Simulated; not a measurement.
# Simulated STM of Mg(0001)-(2x2)-Gd, hcp site

Aim: Tersoff-Hamann images and vacuum spectra of Mg(0001)-(2x2)-Gd, hcp site.

Main program and level: unnamed code; plane-wave DFT, PBE-D3(BJ), built-in PAW, in the first sound run; inputs show where later runs differ.

Report form: the programs' logs are mostly left out.

## 1. The starting structure

The cell holds 17 atoms: 16 Mg and 1 Gd. Its edges and angles: a = 6.420 Å, b = 6.420 Å, c = 27.714 Å, α = 90.0°, β = 90.0°, γ = 60.0°. Vacuum lies along c.

## 2. Relaxation

The structure is relaxed first, because levels and dipoles at a surface follow the positions of the outer atoms.

input.yaml

```yaml
crystal:
  lattice:
    - [6.42, 0.0, 0.0]
    - [3.21, 5.5598830923, 0.0]
    - [0.0, 0.0, 27.7137742284]
  atoms:
    - { symbol: Mg, position: [0.33333333, 0.33333333, 0.3067066914] }
    - { symbol: Mg, position: [0.33333333, 0.83333333, 0.3067066914] }
    - { symbol: Mg, position: [0.83333333, 0.33333333, 0.3067066914] }
    - { symbol: Mg, position: [0.83333333, 0.83333333, 0.3067066914] }
    - { symbol: Mg, position: [0.0, 0.0, 0.4007581179] }
    - { symbol: Mg, position: [0.0, 0.5, 0.4007581179] }
    - { symbol: Mg, position: [0.5, 0.0, 0.4007581179] }
    - { symbol: Mg, position: [0.5, 0.5, 0.4007581179] }
    - { symbol: Mg, position: [0.33333333, 0.33333333, 0.4948095444] }
    - { symbol: Mg, position: [0.33333333, 0.83333333, 0.4948095444] }
    - { symbol: Mg, position: [0.83333333, 0.33333333, 0.4948095444] }
    - { symbol: Mg, position: [0.83333333, 0.83333333, 0.4948095444] }
    - { symbol: Mg, position: [0.0, 0.0, 0.5888609709] }
    - { symbol: Mg, position: [0.0, 0.5, 0.5888609709] }
    - { symbol: Mg, position: [0.5, 0.0, 0.5888609709] }
    - { symbol: Mg, position: [0.5, 0.5, 0.5888609709] }
    - { symbol: Gd, position: [0.3333333333, 0.3333333333, 0.6932933086], spin: 7.0 }
magnetization:
  spin_polarized: true
kpoints:
  mp_grid: { grid: [5, 5, 1] }
hamiltonian:
  xc: pbe
  dispersion: d3bj
scf:
  occupations: { method: fermi_dirac, width: 0.1 }
  convergence: { dr2_threshold: 1.0e-08 }
efield:
  axis: 3
  dipole_correction: true
  ramp_position: 0.97
  ramp_width: 0.06
relax:
  f_tol: 0.015
  max_steps: 90
  constraints: [{ sites: [0, 1, 2, 3, 4, 5, 6, 7] }]
output:
  write_potential: true
  write_density: true
  volumetric_format: npy
```

On the command line:

```sh
> dft run input.yaml --threads 4 --pin off --max-ram 12288MiB --backend cpu --events-out ev --progress --plain --runs-dir out
```

Run time: 3.9 min. Hardware: 4 threads of Arm Neoverse V2, shared host; peak memory 2.6 GiB.

Step by step:

| step | energy less that of the first step (eV) | largest force component (eV/Å) |
| --- | --- | --- |
| 1 | 0.0000 | 0.6053 |
| 2 | -0.1058 | 0.4383 |
| 3 | -0.1611 | 0.1200 |
| 4 | -0.1779 | 0.0373 |
| 5 | -0.1791 | 0.0239 |
| 6 | -0.1799 | 0.0033 |

Forces are held to the 6 operations that the run works with; a distortion that breaks them can't arise in this run.

The atoms that moved most (Å):

| atom | dx | dy | dz | length |
| --- | --- | --- | --- | --- |
| Gd17 | 0.000 | 0.000 | -0.430 | 0.430 |
| Mg13 | 0.000 | 0.000 | 0.407 | 0.407 |
| Mg16 | 0.015 | 0.009 | -0.134 | 0.135 |
| Mg14 | -0.015 | 0.009 | -0.134 | 0.135 |
| Mg15 | 0.000 | -0.017 | -0.134 | 0.135 |
| Mg9 | 0.000 | 0.000 | -0.060 | 0.060 |
| Mg12 | 0.022 | 0.013 | -0.010 | 0.027 |
| Mg11 | 0.000 | -0.025 | -0.010 | 0.027 |

Final coordinates:

```cif
data_structure
_symmetry_space_group_name_H-M 'P 1'
_symmetry_Int_Tables_number 1
_cell_length_a 6.4200
_cell_length_b 6.4200
_cell_length_c 27.7138
_cell_angle_alpha 90.000
_cell_angle_beta 90.000
_cell_angle_gamma 60.000
_cell_volume 989.23
loop_
_atom_site_label
_atom_site_type_symbol
_atom_site_fract_x
_atom_site_fract_y
_atom_site_fract_z
_atom_site_occupancy
Mg1 Mg 0.33333 0.33333 0.30671 1
Mg2 Mg 0.33333 0.83333 0.30671 1
Mg3 Mg 0.83333 0.33333 0.30671 1
Mg4 Mg 0.83333 0.83333 0.30671 1
Mg5 Mg 0.00000 0.00000 0.40076 1
Mg6 Mg 0.00000 0.50000 0.40076 1
Mg7 Mg 0.50000 0.00000 0.40076 1
Mg8 Mg 0.50000 0.50000 0.40076 1
Mg9 Mg 0.33333 0.33333 0.49265 1
Mg10 Mg 0.32881 0.83560 0.49444 1
Mg11 Mg 0.83560 0.32881 0.49444 1
Mg12 Mg 0.83560 0.83560 0.49444 1
Mg13 Mg 0.00000 0.00000 0.60356 1
Mg14 Mg 0.99693 0.50154 0.58404 1
Mg15 Mg 0.50154 0.99693 0.58404 1
Mg16 Mg 0.50154 0.50154 0.58404 1
Gd17 Gd 0.33333 0.33333 0.67777 1
```

Numbers from this step:

| Quantity | Value |
| --- | --- |
| energy at zero smearing | -40112.8531 eV |
| total moment | 7.790 μB |
| work function, upper face | 2.553 eV |
| work function, lower face | 3.708 eV |
| dipole along the normal | 0.2278 e·Å |
| step between the vacuum levels | -1.155 eV |

Site moment by atom:

| atom | site moment (μB) |
| --- | --- |
| Mg1 | 0.00 |
| Mg2 | 0.01 |
| Mg3 | 0.01 |
| Mg4 | 0.01 |
| Mg5 | 0.01 |
| Mg6 | 0.00 |
| Mg7 | 0.00 |
| Mg8 | 0.00 |
| Mg9 | 0.00 |
| Mg10 | 0.01 |
| Mg11 | 0.01 |
| Mg12 | 0.01 |
| Mg13 | 0.00 |
| Mg14 | 0.03 |
| Mg15 | 0.03 |
| Mg16 | 0.03 |
| Gd17 | 6.99 |

The relaxation took 6 steps and lowered the energy by 0.18 eV; the largest force on the free atoms ends at 0.0033 eV/Å.

The work function of the upper face is 2.55 eV.

## 3. Band densities for the images

This step: plane-wave DFT, PBE-D3(BJ), built-in PAW; Tersoff-Hamann images.

In the Tersoff-Hamann model the current follows the density of the states between the Fermi level and the bias, at the tip's place. That density is a faint tail, so the mesh is dense, empty bands are added and converged tightly, and narrow windows give the spectrum.

input.yaml

```yaml
crystal:
  lattice:
    - [6.42, 0.0, 0.0]
    - [3.21, 5.5598830923, 0.0]
    - [0.0, 0.0, 27.7137742284]
  atoms:
    - { symbol: Mg, position: [0.3333333333, 0.3333333333, 0.3067066914] }
    - { symbol: Mg, position: [0.3333333333, 0.8333333333, 0.3067066914] }
    - { symbol: Mg, position: [0.8333333333, 0.3333333333, 0.3067066914] }
    - { symbol: Mg, position: [0.8333333333, 0.8333333333, 0.3067066914] }
    - { symbol: Mg, position: [0.0, 0.0, 0.4007581179] }
    - { symbol: Mg, position: [0.0, 0.5, 0.4007581179] }
    - { symbol: Mg, position: [0.5, 0.0, 0.4007581179] }
    - { symbol: Mg, position: [0.5, 0.5, 0.4007581179] }
    - { symbol: Mg, position: [0.3333333333, 0.3333333333, 0.4926511725] }
    - { symbol: Mg, position: [0.3288079721, 0.8355960139, 0.4944374043] }
    - { symbol: Mg, position: [0.8355960139, 0.3288079721, 0.4944374043] }
    - { symbol: Mg, position: [0.8355960139, 0.8355960139, 0.4944374043] }
    - { symbol: Mg, position: [0.0, 0.0, 0.6035553437] }
    - { symbol: Mg, position: [-0.0030738278, 0.5015369139, 0.5840390711] }
    - { symbol: Mg, position: [0.5015369139, -0.0030738278, 0.5840390711] }
    - { symbol: Mg, position: [0.5015369139, 0.5015369139, 0.5840390711] }
    - { symbol: Gd, position: [0.3333333333, 0.3333333333, 0.6777701271], spin: 7.0 }
magnetization:
  spin_polarized: true
kpoints:
  mp_grid: { grid: [12, 12, 1] }
hamiltonian:
  xc: pbe
  dispersion: d3bj
scf:
  occupations: { method: fermi_dirac, width: 0.05 }
  convergence: { dr2_threshold: 1.0e-09 }
  n_extra_bands: 33
efield:
  axis: 3
  dipole_correction: true
  ramp_position: 0.97
  ramp_width: 0.06
output:
  band_densities:
    - { e_range: [-0.05, 0] }
    - { e_range: [-0.4, 0] }
    - { e_range: [-1.2, 0] }
    - { e_range: [0, 0.05] }
    - { e_range: [0, 0.4] }
    - { e_range: [0, 1.2] }
    - { e_range: [-2.0, -1.8] }
    - { e_range: [-1.8, -1.6] }
    - { e_range: [-1.6, -1.4] }
    - { e_range: [-1.4, -1.2] }
    - { e_range: [-1.2, -1.0] }
    - { e_range: [-1.0, -0.8] }
    - { e_range: [-0.8, -0.6] }
    - { e_range: [-0.6, -0.4] }
    - { e_range: [-0.4, -0.2] }
    - { e_range: [-0.2, 0.0] }
    - { e_range: [0.0, 0.2] }
    - { e_range: [0.2, 0.4] }
    - { e_range: [0.4, 0.6] }
    - { e_range: [0.6, 0.8] }
    - { e_range: [0.8, 1.0] }
    - { e_range: [1.0, 1.2] }
    - { e_range: [1.2, 1.4] }
    - { e_range: [1.4, 1.6] }
    - { e_range: [1.6, 1.8] }
    - { e_range: [1.8, 2.0] }
  band_residual_tolerance: 0.0001
  dos: { projected: true, e_range: [-5, 4] }
  write_potential: true
  write_density: true
  volumetric_format: npy
```

Elapsed: 5.4 min, on 4 threads; peak memory 5.7 GiB; 21 min of CPU time.

Numbers from this step:

```yaml
energy_at_zero_smearing: -40112.8511 eV
total_moment: 7.633 μB
work_function_upper_face: 2.504 eV
work_function_lower_face: 3.703 eV
dipole_along_the_normal: 0.2365 e·Å
decay_constant_at_minus_0p05_v: 0.8401 Å⁻¹
decay_constant_at_minus_0p4_v: 0.7486 Å⁻¹
decay_constant_at_minus_1p2_v: 0.8113 Å⁻¹
decay_constant_at_plus_0p05_v: 0.7183 Å⁻¹
decay_constant_at_plus_0p4_v: 0.7279 Å⁻¹
decay_constant_at_plus_1p2_v: 0.6728 Å⁻¹
step_between_the_vacuum_levels: -1.199 eV
```

Tip height over the top atom over a1 and a2. Constant current at the density 8.416e-05 e/Å^3, sample bias +0.05 V.

Ten even steps from '0' (3.04 Å) to '9' (3.84 Å):
```
22233444555555554443322
22233334444444444433332
33333333333333333333333
33333333222222222223333
44444433222111111222334
45555444322110001122344
55666554432110000112344
56666666543210000012345
66777776654321000012345
67788887765432100012345
67788888876543211112345
67889999887654321112345
67889999998765432222345
67889999999876543222345
56789999999887654322345
56788999999987664433344
56678999999988765433334
45678899999988765443334
34567888999988766543333
34456778888888766543333
33445667788877766543322
22344566677777665543322
22333455566666655443322
```
Columns: a1 from 0 to 0.978; rows upwards: a2 from 0 to 0.978.

Tip height over the top atom over a1 and a2. Constant current at the density 2.772e-03 e/Å^3, sample bias +1.2 V.

Ten even steps from '0' (2.74 Å) to '9' (4.07 Å):
```
00011234455555544321100
00001123344444443321100
11111112233333333221111
12211111222222222221111
23332222211111111112222
34444333221100000112233
45555544332100000012334
55666655443210000012344
56677776654321000012345
66778877765432100012345
67788888876543210012345
67888999887654321112345
67889999988765432112345
67789999998876543212345
56789999999887643222234
46788999999987654321234
45678899999987754321123
34567889999988765321112
23456788999888765421111
12345678888887765431101
01234567778877665432100
00123456677776655432100
00012344566666554321100
```
Columns: a1 from 0 to 0.978; rows upwards: a2 from 0 to 0.978.

Tip height over the top atom over a1 and a2. Constant current at the density 7.592e-06 e/Å^3, sample bias -0.05 V.

Ten even steps from '0' (2.24 Å) to '9' (3.96 Å):
```
55555666677777766665555
55555555666666666555555
55555555555555555555555
56655555444433344445555
66666655443322223344556
66777665543221112234556
67777776654321001234566
77788877665421000124566
77888888776532100123567
78889988877653211123567
78899999887765322223567
78899999998776543234567
78899999999877654334567
78899999999987765444567
78899999999988766544566
77889999999998876555556
67889999999998877655556
67788999999999887665556
66778899999999887765555
56677888999998887765555
55667788888888877766555
55566777888888777666555
55556667777777776665555
```
Columns: a1 from 0 to 0.978; rows upwards: a2 from 0 to 0.978.

Tip height over the top atom over a1 and a2. Constant current at the density 4.181e-04 e/Å^3, sample bias -1.2 V, tip polarisation 0.4 along the up spin.

Values in Å, 12 rows by 16 columns, each cell a mean:
```
3.12 3.13 3.17 3.22 3.28 3.35 3.40 3.43 3.44 3.43 3.40 3.34 3.28 3.22 3.16 3.13
3.20 3.20 3.20 3.19 3.18 3.18 3.19 3.19 3.20 3.20 3.19 3.18 3.18 3.18 3.18 3.19
3.32 3.34 3.35 3.32 3.27 3.20 3.13 3.05 3.00 2.97 2.97 3.01 3.07 3.14 3.22 3.28
3.44 3.50 3.52 3.51 3.46 3.38 3.27 3.12 3.00 2.88 2.84 2.88 2.98 3.11 3.26 3.37
3.53 3.62 3.67 3.69 3.66 3.59 3.49 3.34 3.18 3.00 2.88 2.86 2.95 3.11 3.29 3.43
3.58 3.69 3.77 3.81 3.81 3.77 3.70 3.57 3.42 3.23 3.06 2.96 2.98 3.11 3.30 3.46
3.57 3.70 3.81 3.88 3.90 3.89 3.84 3.74 3.63 3.45 3.28 3.13 3.06 3.12 3.28 3.45
3.52 3.66 3.79 3.88 3.93 3.94 3.92 3.85 3.76 3.62 3.46 3.29 3.17 3.15 3.25 3.39
3.43 3.57 3.72 3.82 3.89 3.93 3.93 3.89 3.83 3.71 3.58 3.42 3.27 3.19 3.21 3.31
3.31 3.44 3.59 3.70 3.79 3.85 3.88 3.86 3.82 3.74 3.63 3.49 3.34 3.23 3.18 3.22
3.19 3.28 3.42 3.53 3.64 3.71 3.75 3.77 3.75 3.69 3.61 3.49 3.37 3.25 3.16 3.15
3.12 3.16 3.24 3.34 3.43 3.52 3.57 3.60 3.60 3.57 3.51 3.43 3.34 3.24 3.16 3.12
```
Columns: a1 from 0 to 0.978; rows upwards: a2 from 0 to 0.978.

Density over a1 and a2. Constant height 3.5 Å over the top atom, sample bias -0.4 V, tip polarisation 0.4 along the up spin.

Values in units of 1e-4 e/Å³, 12 rows by 16 columns, each cell a mean:
```
1.9 1.9 2.0 2.1 2.2 2.3 2.4 2.4 2.5 2.4 2.4 2.3 2.2 2.0 2.0 1.9
2.0 2.0 2.0 2.0 2.0 2.0 1.9 1.9 1.9 1.9 1.9 1.9 1.9 1.9 2.0 2.0
2.2 2.3 2.3 2.3 2.1 2.0 1.8 1.7 1.6 1.6 1.6 1.6 1.7 1.9 2.0 2.2
2.5 2.7 2.8 2.8 2.6 2.4 2.1 1.8 1.6 1.5 1.4 1.5 1.6 1.8 2.1 2.3
2.8 3.1 3.4 3.5 3.4 3.0 2.7 2.2 1.9 1.6 1.5 1.5 1.6 1.8 2.1 2.5
2.9 3.4 3.9 4.1 4.1 3.9 3.5 2.9 2.4 2.0 1.7 1.6 1.6 1.8 2.1 2.5
2.9 3.5 4.1 4.5 4.7 4.6 4.3 3.7 3.1 2.5 2.1 1.8 1.7 1.8 2.1 2.5
2.8 3.3 4.0 4.5 4.9 5.0 4.8 4.3 3.8 3.1 2.6 2.2 1.9 1.9 2.1 2.4
2.5 3.0 3.6 4.2 4.6 4.9 4.9 4.6 4.2 3.6 3.0 2.5 2.1 2.0 2.0 2.2
2.2 2.6 3.1 3.6 4.0 4.4 4.5 4.4 4.2 3.7 3.2 2.7 2.3 2.1 2.0 2.1
2.0 2.2 2.5 2.9 3.2 3.6 3.7 3.8 3.7 3.4 3.1 2.7 2.4 2.1 2.0 1.9
1.9 2.0 2.1 2.3 2.5 2.8 2.9 3.0 3.0 2.9 2.7 2.5 2.3 2.1 1.9 1.9
```
Columns: a1 from 0 to 0.978; rows upwards: a2 from 0 to 0.978.

The local density of states 4 A over the top atom by energy, zero at the Fermi level; values in e/(Å³ eV):

| energy (eV) | mean over the cell | over Gd (atom 17) |
| --- | --- | --- |
| -1.90 | 7.9e-6 | 2.8e-5 |
| -1.70 | 8.5e-6 | 3.0e-5 |
| -1.50 | 3.5e-5 | 7.8e-5 |
| -1.30 | 6.4e-5 | 1.4e-4 |
| -1.10 | 7.5e-5 | 1.9e-4 |
| -0.90 | 4.8e-5 | 1.1e-4 |
| -0.70 | 7.4e-5 | 2.0e-4 |
| -0.50 | 8.6e-5 | 2.4e-4 |
| -0.30 | 2.0e-4 | 4.1e-4 |
| -0.10 | 2.9e-4 | 4.7e-4 |
| -0.03 | 6.6e-5 | 1.4e-4 |
| 0.03 | 8.3e-4 | 0.00131 |
| 0.10 | 8.4e-4 | 0.00143 |
| 0.30 | 8.5e-4 | 0.00173 |
| 0.50 | 8.1e-4 | 0.00182 |
| 0.70 | 0.00124 | 0.00307 |
| 0.90 | 0.00199 | 0.00456 |
| 1.10 | 0.00140 | 0.00294 |
| 1.30 | 0.00198 | 0.00406 |
| 1.50 | 0.00273 | 0.00486 |
| 1.70 | 0.00273 | 0.00583 |
| 1.90 | 0.00152 | 0.00296 |

The spin polarisation of the vacuum states at 4 A by energy, zero at the Fermi level:

| energy (eV) | mean over the cell | over Gd (atom 17) |
| --- | --- | --- |
| -1.90 | 0.412 | 0.422 |
| -1.70 | 0.196 | 0.192 |
| -1.50 | 0.775 | 0.714 |
| -1.30 | 0.339 | 0.350 |
| -1.10 | 0.296 | 0.357 |
| -0.90 | -0.240 | -0.297 |
| -0.70 | 0.585 | 0.652 |
| -0.50 | 0.0870 | 0.0721 |
| -0.30 | 0.659 | 0.498 |
| -0.10 | 0.845 | 0.742 |
| -0.03 | 0.180 | -0.0882 |
| 0.03 | 0.00770 | -0.00245 |
| 0.10 | 0.143 | 0.169 |
| 0.30 | 0.0454 | 0.137 |
| 0.50 | 0.362 | 0.375 |
| 0.70 | 0.539 | 0.709 |
| 0.90 | 0.237 | 0.323 |
| 1.10 | -0.0537 | -0.0307 |
| 1.30 | -0.251 | -0.405 |
| 1.50 | -0.550 | -0.531 |
| 1.70 | -0.403 | -0.519 |
| 1.90 | -0.210 | -0.288 |

States from 0 to 1.2 eV. The planar mean of the window's density by height over the top atom:

| height over the top atom (Å) | planar mean of the window's density (e/Å³) |
| --- | --- |
| 1.50 | 0.0271 |
| 1.75 | 0.0215 |
| 2.00 | 0.0168 |
| 2.25 | 0.0129 |
| 2.50 | 0.00972 |
| 2.75 | 0.00720 |
| 3.00 | 0.00528 |
| 3.25 | 0.00384 |
| 3.50 | 0.00277 |
| 3.75 | 0.00199 |
| 4.00 | 0.00142 |
| 4.25 | 0.00101 |
| 4.50 | 7.2e-4 |
| 4.75 | 5.1e-4 |
| 5.00 | 3.6e-4 |
| 5.25 | 2.5e-4 |
| 5.50 | 1.8e-4 |
| 5.75 | 1.2e-4 |
| 6.00 | 8.6e-5 |
| 6.25 | 6.0e-5 |
| 6.50 | 4.1e-5 |
| 6.75 | 2.9e-5 |
| 7.00 | 2.0e-5 |

Projected DOS per atom over height of the atomic layer and energy from the Fermi level. Layers: Mg4 Mg4 Mg4 Mg3 Mg Gd from below.

Ten even steps from '0' (0.0 states/eV) to '9' (16.7 states/eV), each cell a mean:
```
000000
000000
000000
000000
000000
000001
000001
000002
000004
000009
000001
000000
000000
000000
000000
000000
000000
000000
000000
000000
000000
000009
```
Columns: height of the atomic layer (Å) from 8.5 to 18.8 (not evenly spaced); rows upwards: energy from the Fermi level (eV) from -4.97 to 3.92.

Site moment by atom:

| atom | site moment (μB) |
| --- | --- |
| Mg1 | 0.00 |
| Mg2 | 0.00 |
| Mg3 | 0.00 |
| Mg4 | 0.00 |
| Mg5 | 0.00 |
| Mg6 | 0.00 |
| Mg7 | 0.00 |
| Mg8 | 0.00 |
| Mg9 | -0.01 |
| Mg10 | 0.00 |
| Mg11 | 0.00 |
| Mg12 | 0.00 |
| Mg13 | -0.01 |
| Mg14 | 0.02 |
| Mg15 | 0.02 |
| Mg16 | 0.02 |
| Gd17 | 7.00 |

Spin density in the ca plane at fractional y = 0.329, with atoms of Mg and Gd within 0.2 Å of it.

Ten even steps from '0' (0 e/Å³) to '9' (11 e/Å³), each cell a mean:
```
00000000000000000000000000000000000000000000
00000000000000000000000000000000000000000000
00000000000000000000000000000000000000000000
00000000000000000000000000000000000000000000
00000000000000000000000000000000000000000000
00000000000000000000000000000000000000000000
00000000000000000000000000000000000000000000
00000000000000000000000000000000000000000000
00000000000000000000000000000000000000000000
00000000000000000000000012100000000000000000
00000000000000000000000059400000000000000000
00000000000000000000000169400000000000000000
00000000000000000000000012100000000000000000
00000000000000000000000000000000000000000000
00000000000000000000000000000000000000000000
00000000000000000000000000000000000000000000
00000000000000000000000000000000000000000000
```
Columns run along c (16.0 Å, from fractional 0.35 to 0.93 of the cell), rows up along a (6.4 Å). Atoms in or near the plane, at fractional coordinates: Mg at (0.49, 0.33), Mg at (0.49, 0.84), Gd at (0.68, 0.33).

Band density in the ca plane at fractional y = 0.329, with atoms of Mg and Gd within 0.2 Å of it.

Values in units of 1e-2 Å⁻³, 9 rows by 16 columns, each cell a mean:
```
0.1 0.1 0.1 0.1 0.0 0.1 0.1 0.1 0.0 0.0 0.0 0.0 0.0 0.0 0.0 0.0
0.1 0.1 0.1 0.1 0.0 0.1 0.1 0.1 0.0 0.0 0.0 0.0 0.0 0.0 0.0 0.0
0.1 0.1 0.1 0.1 0.0 0.1 0.1 0.1 0.1 0.0 0.0 0.0 0.0 0.0 0.0 0.0
0.1 0.0 0.1 0.1 0.1 0.1 0.1 0.2 0.1 0.1 0.0 0.0 0.0 0.0 0.0 0.0
0.0 0.0 0.1 0.1 0.0 0.0 0.1 0.2 0.4 0.3 0.1 0.0 0.0 0.0 0.0 0.0
0.0 0.0 0.1 0.1 0.0 0.0 0.1 0.2 1.4 3.1 0.1 0.0 0.0 0.0 0.0 0.0
0.0 0.0 0.1 0.1 0.0 0.0 0.1 0.2 1.0 1.9 0.1 0.0 0.0 0.0 0.0 0.0
0.1 0.0 0.1 0.1 0.0 0.0 0.1 0.2 0.3 0.2 0.1 0.0 0.0 0.0 0.0 0.0
0.1 0.1 0.1 0.1 0.1 0.1 0.1 0.2 0.1 0.0 0.0 0.0 0.0 0.0 0.0 0.0
```
Columns run along c (16.0 Å, from fractional 0.35 to 0.93 of the cell), rows up along a (6.4 Å). Atoms in or near the plane, at fractional coordinates: Mg at (0.49, 0.33), Mg at (0.49, 0.84), Gd at (0.68, 0.33).

Band density in the ca plane at fractional y = 0.329, with atoms of Mg and Gd within 0.2 Å of it.

Ten steps, logarithmic in the rise over the least value, from '0' (0.00 Å⁻³) to '9' (0.12 Å⁻³), each cell a mean:
```
44444444443334444444444332222111000000000000
44445444433333444444433322221110000000000000
44455544433543444444333222211110000000000000
44445444433333444444433322221110000000000000
44444444443334444444443332222111000000000000
44444444444444443344444433322211000000000000
44444444444444443344555444333221100000000000
44444444444444433445556554544322100000000000
44444444444444433445566666665432110000000000
44444444433333334445566778875432110000000000
44444444433433334445566799875432110000000000
44444444433433334445566799875432110000000000
44444444433333334445566778875432110000000000
44444444444444433445566666665432110000000000
44444444444444433445566555544322100000000000
44443444444444443344555544333221100000000000
44444444444444443344444433332211000000000000
```
Columns run along c (16.0 Å, from fractional 0.35 to 0.93 of the cell), rows up along a (6.4 Å). Atoms in or near the plane, at fractional coordinates: Mg at (0.49, 0.33), Mg at (0.49, 0.84), Gd at (0.68, 0.33).

By hand: a state at energy E under a flat barrier decays with κ = 0.512 √(barrier in eV) Å⁻¹. For the window at +0.05 V the mean barrier is 2.50 − (+0.03) = 2.48 eV, so κ = 0.81 Å⁻¹ for states at the zone centre; the fit gives 0.72 Å⁻¹. It is smaller, as where the barrier has not reached its full height so near the surface.

Over the biases and setpoints the corrugation runs from 0.80 to 1.7 Å.

[end of part 1 of 3]

[Logs are printed without paths, hosts, clocks, repeated set-up lines and the standing remarks that a program may print on its own settings, such as how far it seeks lower states.]

[Hosts, paths, dates, database ids (printed as entryN), source tags and the programs' standing remarks are cut or masked in the printed files.]
